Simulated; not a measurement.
# N2 on Au(111), bridge start, 2x2 cell: work function, bands and core levels, part 3 of 5

Aim: how the adsorbate changes the work function, the valence spectrum and the core levels in N2 on Au(111), bridge start, 2x2 cell.

DFT, PBE, plane-wave PAW, scalar-relativistic; PAW set soft_1 (the session's first sound run).

So far, work function, upper face (eV): step 2 (the clean face) 5.26; step 3 (relaxation) 5.11.

## Step 4: Layer-resolved bands, DOS and potential (continued)

Peaks of A(k,E) at the labelled points: for each region the eleven nearest the zero at most, each over 6 % of that point's highest, less those above the energy where the solved bands run out; weight and spread sum the levels within three half widths or 0.3 eV, so near peaks share levels. Peaks of the spectral function, the first 40 of 127 rows:

```
point  weight on  E (eV)  A (1/eV)  weight near the peak  rms spread of levels (eV)
    K      total      -5     13.77                 4.217                      0.114
    K      total    -4.8     13.58                     4                      0.099
    K      total   -4.24     13.13                     2                      0.001
    K      total   -3.76     25.39                     4                      0.005
    K      total   -3.14     7.517                     3                      0.088
    K      total   -2.96     13.33                     3                      0.088
    K      total   -2.38     7.091                     2                      0.126
    K      total   -2.08     15.48                     4                      0.129
    K      total    2.72     18.41                 2.998                       0.01
    K      total    3.08      3.68                 1.491                      0.104
    K        top   -5.16     1.533                 0.499                      0.086
    K        top      -5     1.966                 0.603                       0.13
    K        top    -4.8     0.842                 0.387                       0.09
    K        top   -4.24     2.544                 0.381                      0.003
    K        top   -3.76     10.99                 1.743                      0.005
    K        top   -2.96     2.755                 0.438                      0.035
    K        top   -2.38     1.969                 0.555                      0.126
    K        top   -2.12     2.258                 0.726                      0.137
    K        top    2.72     2.369                 0.377                       0.01
    K        top    3.08     3.029                 0.812                      0.108
    K     middle   -5.52     8.689                 1.676                      0.027
    K     middle      -5     5.227                 1.708                      0.099
    K     middle    -4.8     6.326                 1.708                      0.099
    K     middle   -4.24     4.416                  0.68                      0.001
    K     middle   -3.76     1.769                 0.262                      0.005
    K     middle   -3.14     3.639                 1.149                      0.092
    K     middle   -2.96     4.274                 1.149                      0.092
    K     middle   -2.38     1.683                  0.47                      0.126
    K     middle   -2.06     6.572                  1.19                      0.024
    K     middle    2.72     7.997                 1.306                      0.009
    K     bottom   -5.52     6.176                 1.164                      0.027
    K     bottom      -5     6.572                 1.904                      0.099
    K     bottom    -4.8     6.409                 1.904                      0.099
    K     bottom   -4.24     6.165                 0.938                      0.001
    K     bottom   -3.76     12.62                 1.993                      0.005
    K     bottom   -3.14     3.493                 1.412                      0.088
    K     bottom   -2.96     6.294                 1.412                      0.088
    K     bottom   -2.38     3.436                 0.974                      0.126
    K     bottom   -2.08     6.995                 1.858                      0.131
    K     bottom    2.72     8.036                 1.313                       0.01
```

The DOS has structure finer than the step of the table below, so its rows give means over 2 eV, whole bins alone (the curve runs from -25.0 to 5.28 eV). Peaks (eV: height): total -6.5: 25.4, -5.7: 32.6, -4.0: 51.2, -2.0: 49.5; Au 5d -5.7: 28.1, -4.0: 49.1, -2.6: 39.5, -2.0: 48.2; Au 6s -6.1: 5.66, 0.5: 4.91, 2.3: 4.38, 3.5: 5.63; N 2p -8.4: 3.04, -6.5: 14.1, -5.1: 4.20, 3.1: 12.4; Au 6p* 1.6: 3.95, 2.9: 2.87, 3.9: 4.89, 4.7: 8.75.

* holds the states left over by the projection beside any projected weight of its own. The DOS by E, zero at the Fermi level; means over each step; values in states/eV/cell:

```
E (eV)    total  Au 5d    Au 6s     N 2p  Au 6p*     N 2s
   -24    0.724      0   1.6e-5    0.219       0    0.492
   -22    0.276      0   6.1e-6   0.0834       0    0.188
   -20        0      0        0        0       0        0
   -18        0      0        0        0       0        0
   -16        0      0        0        0       0        0
   -14        0      0        0        0       0        0
   -12        0      0        0        0       0        0
   -10  0.00691      0  0.00683        0  5.1e-5        0
    -8     2.54  0.102     1.41    0.420  0.0216    0.579
    -6     21.8   15.2     3.50     2.55   0.242    0.292
    -4     37.2   35.4     1.30   0.0532   0.453   0.0264
    -2     28.3   26.6     1.43   5.9e-4   0.271   3.5e-4
     0     4.85   1.49     2.41  0.00149   0.945   3.6e-4
     2     5.74  0.621     2.45    0.590    2.07   4.1e-4
     4     7.68  0.298     2.13     1.35    3.90  0.00230
```

This run's widths, added to any smearing of the DOS itself: Gaussian 0.1 eV, Lorentzian 0.1 eV plus 0.05 an eV of depth. Intensity against binding energy, zero at the Fermi level; values in % of the maximum within 13 eV:

```
binding energy (eV)  21.2 eV  40.8 eV  250 eV  1486.7 eV  9251.7 eV
                 -1    0.950    0.951    1.04      0.927      0.955
                  0     4.80     4.55    6.16       5.06       6.41
                  1     11.6     11.5    13.5       12.1       14.0
                  2     93.8     92.5    88.6       94.4       94.1
                  3     84.0     85.4    80.2       84.0       83.8
                  4     99.6     99.6    95.7       99.6       99.6
                  5     69.0     68.7    90.9       62.2       62.1
                  6     46.4     44.0    52.4       41.3       43.9
                  7     12.8     12.1    20.0       7.24       9.25
                  8        -     5.04    21.5       2.57       3.28
                  9        -     2.72    12.3       1.29       1.48
                 10        -    0.931    2.47      0.641      0.686
                 11        -    0.570    1.23      0.432      0.455
                 12        -    0.403   0.800      0.317      0.331
                 13        -    0.307   0.599      0.244      0.254
                 14        -    0.245   0.495      0.195      0.202
                 15        -    0.204   0.444      0.161      0.164
                 16        -    0.177   0.434      0.135      0.137
                 17        -    0.161   0.463      0.117      0.117
                 18        -    0.156   0.548      0.104      0.101
                 19        -    0.166   0.734     0.0964     0.0897
                 20        -    0.205    1.15     0.0967     0.0827
                 21        -    0.331    2.27      0.116     0.0833
                 22        -    0.858    6.75      0.217      0.113
                 23        -     2.98    24.6      0.643      0.253
                 24        -     1.04    8.36      0.246      0.115
                 25        -    0.344    2.56      0.101     0.0629
```

Maxima picked by a test of local sharpness, so broad peaks and shoulders can be missing; peaks within 0.45 eV of a curve's cut are left out. Valence peaks, by row:

```
photon energy (eV)  binding energy (eV)  height (% of the maximum within 13 eV)  main shell  its share (%)
              21.2                 6.45                                   47.46        N 2p           57.4
              21.2                    5                                   69.11       Au 5d          88.21
              21.2                    4                                     100       Au 5d          99.25
              21.2                  2.6                                   89.96       Au 5d          99.65
              21.2                 2.05                                   95.91       Au 5d          99.74
              21.2                 0.15                                   6.817       Au 5d          94.64
              40.8                  8.4                                   8.946        N 2p          56.55
              40.8                 6.45                                   43.83        N 2p          56.45
              40.8                 5.05                                   68.95       Au 5d          85.36
              40.8                    4                                     100       Au 5d          99.38
              40.8                  2.6                                   91.31       Au 5d          99.77
              40.8                 2.05                                   94.83       Au 5d          99.84
              40.8                 0.15                                   6.453       Au 5d          98.25
               250                23.05                                   24.98        N 2s          89.82
               250                  8.4                                   51.47        N 2s          79.95
               250                 6.45                                   63.63        N 2p          62.21
               250                 5.15                                     100       Au 5d          52.52
               250                    4                                   96.09       Au 5d          96.16
               250                  2.6                                   85.61       Au 5d          97.66
               250                 2.05                                   90.71       Au 5d          98.05
               250                 0.15                                   8.865       Au 5d          67.61
              1487                    4                                     100       Au 5d          99.47
              1487                  2.6                                   89.97       Au 5d          99.55
              1487                 2.05                                   96.48       Au 5d          99.61
              1487                 0.15                                   7.261       Au 5d          89.38
              9252                 5.65                                   54.85       Au 5d          93.45
              9252                    4                                     100       Au 5d           98.1
              9252                  2.6                                   89.76       Au 5d          98.32
              9252                 2.05                                   96.26       Au 5d          98.53
              9252                 0.15                                   9.321       Au 5d          68.73
```

The planar mean, electrostatic potential oscillates, so the rows of the table below give means over windows of 2.48 Å about each position, cut where the curve ends. Its maxima inside the range that stand out by 2 % of the span (Å: eV): 8.7: 0.945, 11.1: 0.576, 13.5: 0.971, 17.3: 5.05. Its minima: 7.6: -15.5, 9.9: -15.8, 12.2: -15.8, 14.7: -15.5, 19.3: 1.31.

From the Fermi level. Table of planar mean, electrostatic potential by z; means over each step:

z (Å), planar mean, electrostatic potential (eV) and a bar from the least value:
```
     1.24        5.1 ##############################
     3.72        5.1 ##############################
     6.20       -0.6 #################
     8.68       -7.8 #
    11.16       -8.2 
    13.64       -7.8 #
    16.12        0.6 ####################
    18.60        3.2 ##########################
    21.08        4.8 #############################
    23.56        5.1 ##############################
```

The intensity has structure finer than the step of the table below, so its rows give means over 1 eV, whole bins alone (the curve runs from -25.0 to 1.38 eV). Peaks (eV: height): N K -8.4: 20.5, -6.5: 99.4, -5.2: 38.9; N K, E along x -6.5: 147; N K, E along y -23.0: 12.7, -8.4: 36.4, -6.5: 56.9, -5.2: 68.4; N K, E along z -8.4: 22.4, -6.5: 94.5, -5.2: 42.3; Au L-beta5 -3.6: 100.0.

Shapes are the site's partial DOS without matrix elements, which overweights lines from ligand s bands. The intensity by emission energy less the core level's binding energy, zero at the Fermi level; means over each step; values in % of the unpolarised maximum:

```
emission energy less the core level's binding energy (eV)    N K  N K, E along x  N K, E along y  N K, E along z  Au L-beta5
                                                      -24   2.67          0.0333            5.03            2.93        2.26
                                                      -23   5.85          0.0389            11.1            6.43        2.49
                                                      -22   2.17          0.0418            4.08            2.38        2.77
                                                      -21  0.703          0.0468            1.29           0.769        3.10
                                                      -20  0.359          0.0538           0.633           0.390        3.49
                                                      -19  0.239          0.0627           0.397           0.257        3.95
                                                      -18  0.190          0.0741           0.295           0.202        4.52
                                                      -17  0.173          0.0889           0.249           0.182        5.22
                                                      -16  0.175           0.109           0.235           0.182        6.08
                                                      -15  0.193           0.136           0.244           0.199        7.19
                                                      -14  0.230           0.175           0.279           0.236        8.61
                                                      -13  0.296           0.233           0.351           0.302        10.5
                                                      -12  0.416           0.327           0.495           0.426        13.1
                                                      -11  0.667           0.491           0.825           0.686        16.6
                                                      -10   1.41           0.821            1.94            1.47        21.7
                                                       -9   8.17            1.66            14.0            8.87        29.2
                                                       -8   13.1            5.10            20.2            13.9        40.1
                                                       -7   42.0            60.6            25.3            40.1        55.0
                                                       -6   43.9            58.3            31.1            42.5        72.7
                                                       -5   24.9            4.94            42.7            26.9        88.9
                                                       -4   2.92            1.63            4.09            3.05        98.5
                                                       -3   1.03           0.813            1.24            1.04        97.5
                                                       -2  0.571           0.489           0.655           0.568        85.5
                                                       -1  0.373           0.328           0.425           0.367        67.2
                                                        0  0.262           0.234           0.292           0.259        49.2
```

Window up to 5.3 eV. Shell moments, by row:

```
element  shell  occupied states an atom  centre of occupied part (eV)  rms width of occupied part (eV)  centre up to the window's top (eV)  rms width up to the window's top (eV)
      N     2s                    1.578                        -14.08                            7.917                              -14.02                                  7.974
      N     2p                    3.329                        -7.993                             4.85                              -3.906                                  6.591
     Au     6s                    1.089                        -4.691                            2.485                              -1.811                                  4.053
     Au    6p*                    0.155                        -3.221                            2.021                                2.56                                  2.795
     Au     5d                     9.76                        -3.693                             1.36                              -3.587                                  1.553
```

Shapes are the site's partial DOS without matrix elements, which overweights lines from ligand s bands. Emission peaks, by row:

```
          line  energy (eV)  height (%)
           N K       -23.05       6.755
           N K         -8.4       20.56
           N K         -6.5         100
           N K         -5.2       39.46
N K, E along x         -6.5       147.7
N K, E along y       -23.05       12.79
N K, E along y         -8.4       36.46
N K, E along y         -6.5       57.22
N K, E along y         -5.2       69.63
N K, E along z       -23.05       7.435
N K, E along z         -8.4       22.46
N K, E along z         -6.5       95.08
N K, E along z         -5.2       42.94
    Au L-beta5         -3.6         100
```

The spectra weight each projected shell by its atomic cross section (Dirac–Hartree–Slater) and angular factor, for unpolarised light with the analyser at 60° from the beam. Broadening, on top of any smearing of the DOS itself: a Gaussian of 0.1 eV and a Lorentzian of 0.1 eV plus 0.05 times the binding energy (full widths), Fermi edge at 300 K. Each atom is damped by exp[−depth/(λ cos θ)], θ = 0° from the normal, λ from the universal curve. Curves are cut 10 eV under the photon energy, above any shell that the free atom's threshold puts out of reach, or at the lower edge of the window: 7.3 eV at 21.2 eV, 25.1 eV at 40.8 eV, 25.1 eV at 250 eV, 25.1 eV at 1486.7 eV and 25.1 eV at 9251.7 eV. A star in tables and legends marks shells that hold the states left over by the projection (1.2 % of the filled ones), a stand-in for orbitals that the files don't project on. Dipole terms alone, which is rough above 3 keV; no background, satellites or final-state effects.

Share of each shell in the spectrum's area (%), by photon energy:

```
shell  21.2 eV  40.8 eV  250 eV  1486.7 eV  9251.7 eV
 N 2s      0.0      1.6    19.5        0.7        0.2
 N 2p      7.3      8.2    10.4        0.1        0.0
Au 6s      0.3      0.0     3.3        1.3        4.8
Au 5d     92.4     90.2    66.6       97.9       94.8
```

Regions along c: top from 14.2 to 23.5 Å, middle from 10.5 to 14.2 Å, bottom from 3.5 to 10.5 Å.

States with weight above 0.08 nearest the zero at K of the zone, within the window kept, -8.0 to 3.2 eV (levels that the program groups as degenerate share a row):

```
E (eV)  weight, total  weight, top  weight, middle  weight, bottom
 -2.96           1.00         0.40            0.56            0.04
 -2.96           1.00         0.02            0.07            0.91
 -2.38           1.00         0.29            0.22            0.49
 -2.13           0.39         0.10            0.10            0.19
 -2.13           0.52         0.14            0.13            0.25
 -2.07           1.00         0.15            0.67            0.18
 -2.06           1.00         0.02            0.28            0.70
  2.71           1.00         0.24            0.29            0.47
  2.73           1.00         0.10            0.68            0.21
  2.73           1.00         0.03            0.33            0.63
```

States with weight above 0.08 nearest the zero at Γ of the zone, within the window kept, -8.0 to 3.2 eV (levels that the program groups as degenerate share a row):

```
E (eV)  weight, total  weight, top  weight, middle  weight, bottom
 -2.98           1.00         0.07            0.47            0.45
 -2.98           1.00         0.07            0.47            0.45
 -2.76           2.00         0.42            0.64            0.94
 -2.31           1.00         0.33            0.18            0.48
 -2.31           1.00         0.33            0.19            0.48
 -1.96           1.00         0.17            0.36            0.47
 -1.96           1.00         0.17            0.36            0.47
 -1.13           1.00         0.33            0.19            0.48
  0.29           1.00         0.28            0.27            0.44
  3.01           0.29         0.29            0.00            0.00
```

The largest force component on a free atom is 0.024 eV/Å, so the atoms are at rest for these settings too. At the Fermi level the DOS is 7.00 states/eV a cell.

Measured cost of this study's runs, whether or not they are used above (cutoff 420 eV), all on 1 × NVIDIA GB200 with 8 threads of Arm Neoverse V2, shared host:

| run | level | formula | atoms | k-mesh | runs | wall time |
| --- | --- | --- | --- | --- | --- | --- |
| relaxation of atoms and DOS | PBE | Au | 4 | 18×18×1 | 1 | 2.5 s |
| relaxation of atoms | PBE | Au8N | 18 | 6×6×1 | 1 | 30 s |
| SCF, states at listed k-points and DOS | PBE | Au8N | 18 | 6×6×1 | 1 | 6.1 s |
| SCF and bands | PBE, spin-orbit | Au8N | 18 | 6×6×1 | 1 | 32 s |
| SCF | PBE | Au16NO | 18 | 6×6×1 | 2 | 5.2 to 20 s each |
| SCF | PBE | HgAu15N2 | 18 | 6×6×1 | 3 | 3.2 to 3.9 s each |

(Continued in part 4 of 5.)

[Logs are printed without paths, hosts, clocks, repeated set-up lines and the standing remarks that a program may print on its own settings, such as how far it seeks lower states.]

[Hosts, paths, dates, database ids (printed as entryN), source tags and the programs' standing remarks are cut or masked in the printed files.]

[Maps of the electrostatic potential energy from the program leave out the sawtooth potential of an applied field or a dipole correction, so their vacuum need not be flat; work functions include it.]
